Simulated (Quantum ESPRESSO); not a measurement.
# Fe3Si: energy against a fixed spin moment

How stiff is the total moment of Fe3Si, and does E(M) have further minima?

Method: PBE; plane waves with GBRV 1.5 PBE potentials, no spin-orbit coupling, in Quantum ESPRESSO 7.5.

This is a report of a sequence of runs, with most program output left out.

## Step 1: Set-up

The structure is cubic, space group Fm-3m (No. 225). The conventional cell has a = 5.653 Å, b = 5.653 Å, c = 5.653 Å, α = 90.00°, β = 90.00°, γ = 90.00°. Fe has 4 Fe at 2.45 Å and 4 Si at 2.45 Å nearest. Nearest to Fe lie 8 Fe at 2.45 Å and 6 Si at 2.83 Å. Si has 14 Fe at 2.45 to 2.83 Å nearest. Farther neighbours are not listed.

Structure file:

```cif
data_structure
_symmetry_space_group_name_H-M 'Fm-3m'
_symmetry_Int_Tables_number 225
_cell_length_a 5.6530
_cell_length_b 5.6530
_cell_length_c 5.6530
_cell_angle_alpha 90.000
_cell_angle_beta 90.000
_cell_angle_gamma 90.000
_cell_volume 180.65
loop_
_atom_site_label
_atom_site_type_symbol
_atom_site_symmetry_multiplicity
_atom_site_Wyckoff_symbol
_atom_site_fract_x
_atom_site_fract_y
_atom_site_fract_z
_atom_site_occupancy
Fe1 Fe 8 c 0.25000 0.75000 0.75000 1
Fe2 Fe 4 b 0.50000 0.00000 0.00000 1
Si1 Si 4 a 0.00000 0.00000 0.00000 1
```

The lattice constants were typed from memory of published values and not checked against a source.

## Step 2: The free run

The input, pw.in:

```
&CONTROL
  calculation = 'scf'
  prefix = 'pwscf'
  outdir = './tmp'
  pseudo_dir = './pseudo'
  disk_io = 'nowf'
/
&SYSTEM
  ibrav = 0
  celldm(1) = 8
  nat = 4
  ntyp = 2
  ecutwfc = 40
  ecutrho = 280
  nbnd = 39
  occupations = 'smearing'
  smearing = 'fd'
  degauss = 0.00367493
  nspin = 2
  starting_magnetization(1) = 0.175
  starting_magnetization(2) = 0
/
&ELECTRONS
  conv_thr = 8d-09
  electron_maxstep = 150
  mixing_beta = 0.3
/
ATOMIC_SPECIES
Fe     55.8450 fe_pbe_v1.5.uspp.F.UPF
Si     28.0850 si_pbe_v1.uspp.F.UPF
CELL_PARAMETERS alat
   0.0000000000000    0.6676638614068    0.6676638614068
   0.6676638614068    0.0000000000000    0.6676638614068
   0.6676638614068    0.6676638614068    0.0000000000000
ATOMIC_POSITIONS crystal
Fe      0.2500000000    0.2500000000    0.2500000000
Fe      0.7500000000    0.7500000000    0.7500000000
Fe      0.5000000000    0.5000000000    0.5000000000
Si      0.0000000000    0.0000000000    0.0000000000
K_POINTS automatic
10 10 10 0 0 0
```

Started as:

```sh
$ OMP_NUM_THREADS=1 mpirun -n 4 pw.x -nk 4 -in pw.in > pw.out
```

Wall time 23 s (4 MPI ranks of Intel Xeon Platinum 8488C (Sapphire Rapids), shared host); peak memory 0.44 GiB.

Spin moment in the atom's sphere by atom:

```csv
atom,spin moment in the atom's sphere (μB)
Fe1,1.42
Fe2,1.42
Fe3,2.61
Si4,-0.07
```

This step gave:

| Quantity | Value |
| --- | --- |
| smearing term TS | 0.02084 eV |
| magnetization | 5.242 μB |
| absolute magnetization | 5.742 μB |
| final state | ferromagnetic |

## Step 3: Moment fixed at 0 μB

The two spin channels are filled to separate Fermi energies, so that the total moment meets the target. Half of the up one less the down one is the slope dE/dM.

Changes to pw.in since step 2:

```diff
@@ -19,4 +19,5 @@
   nspin = 2
-  starting_magnetization(1) = 0.175
+  starting_magnetization(1) = 0.0088
   starting_magnetization(2) = 0
+  tot_magnetization = 0
 /
```

Elapsed: 28 s, on 4 MPI ranks; peak memory 0.45 GiB; 1.9 min of CPU time.

Numbers from this step:

- magnetization: 0 μB
- absolute magnetization: 0 μB
- half the difference of the two Fermi energies: 0 meV
- largest moment: 0 μB

## Step 4: Moment fixed at 0.643 μB

Changes to pw.in since step 3:

```diff
@@ -19,5 +19,5 @@
   nspin = 2
-  starting_magnetization(1) = 0.0088
+  starting_magnetization(1) = 0.0134
   starting_magnetization(2) = 0
-  tot_magnetization = 0
+  tot_magnetization = 0.643
 /
```

Elapsed: 35 s, on 4 MPI ranks; peak memory 0.45 GiB.

Spin moment in the atom's sphere by atom:

```csv
atom,spin moment in the atom's sphere (μB)
Fe1,0.304
Fe2,0.304
Fe3,0.115
Si4,-0.027
```

This step gave:

| Quantity | Value |
| --- | --- |
| magnetization | 0.643 μB |
| absolute magnetization | 0.822 μB |
| half the difference of the two Fermi energies | -72.3 meV |

## Step 5: Moment fixed at 1.287 μB

Changes to pw.in since step 4:

```diff
@@ -19,5 +19,5 @@
   nspin = 2
-  starting_magnetization(1) = 0.0134
+  starting_magnetization(1) = 0.0268
   starting_magnetization(2) = 0
-  tot_magnetization = 0.643
+  tot_magnetization = 1.287
 /
```

Wall time 36 s (4 MPI ranks); peak memory 0.45 GiB.

Read from the output:

- magnetization: 1.287 μB
- absolute magnetization: 3.211 μB
- half the difference of the two Fermi energies: -116.9 meV
- largest moment: 2.117 μB

## Step 6: E(M)

The runs not shown differ in the target, the start and the number of states alone. The point at 5.24 μB is the free run, entered with slope zero.

Table of energy over the lowest by total spin moment:

```csv
total spin moment (μB a cell),energy over the lowest (meV a cell)
0.00,1156
0.64,1129
1.29,757
1.93,661
2.57,507
3.22,308
3.86,125
4.50,49.4
5.15,1.30
5.24,0
5.79,25.8
6.43,104
7.08,280
```

dE/dM against total spin moment:

```csv
total spin moment (μB a cell),dE/dM (meV/μB)
0.00,-0.0467
0.64,-72.3
1.29,-117
1.93,-190
2.57,-286
3.22,-316
3.86,-204
4.50,-96.2
5.15,-27.7
5.24,0
5.79,75.6
6.43,186
7.08,346
```

Largest site moment against total spin moment:

```csv
total spin moment (μB a cell),largest site moment (μB)
0.00,6.3e-5
0.64,0.304
1.29,2.12
1.93,2.18
2.57,2.18
3.22,2.33
3.86,2.55
4.50,2.57
5.15,2.60
5.24,2.61
5.79,2.59
6.43,2.59
7.08,2.65
```

## Step 7: Summary of results

```json
{
  "moment of the free run": "5.24 μB a cell",
  "energy at zero total moment": "1156 meV a cell over the lowest"
}
```

What this shows: At zero total moment the site moments vanish, so the 1156 meV a cell is the energy of forming them. Energies and slopes do not fit one curve, so the points lie on more than one branch of solutions. All runs start parallel; opposed orders may lie lower.

[Logs and program files are shortened in this print: banners, set-up blocks, solver, clock and traceback lines can be left out without a mark of their own.]

[Logs are printed without paths, hosts, clocks, repeated set-up lines and the standing remarks that a program may print on its own settings, such as how far it seeks lower states.]

[Hosts, paths, dates, database ids (printed as entryN), source tags and the programs' standing remarks are cut or masked in the printed files.]

[Where a cell is said to come from a database of computed structures, the database is the Materials Project.]
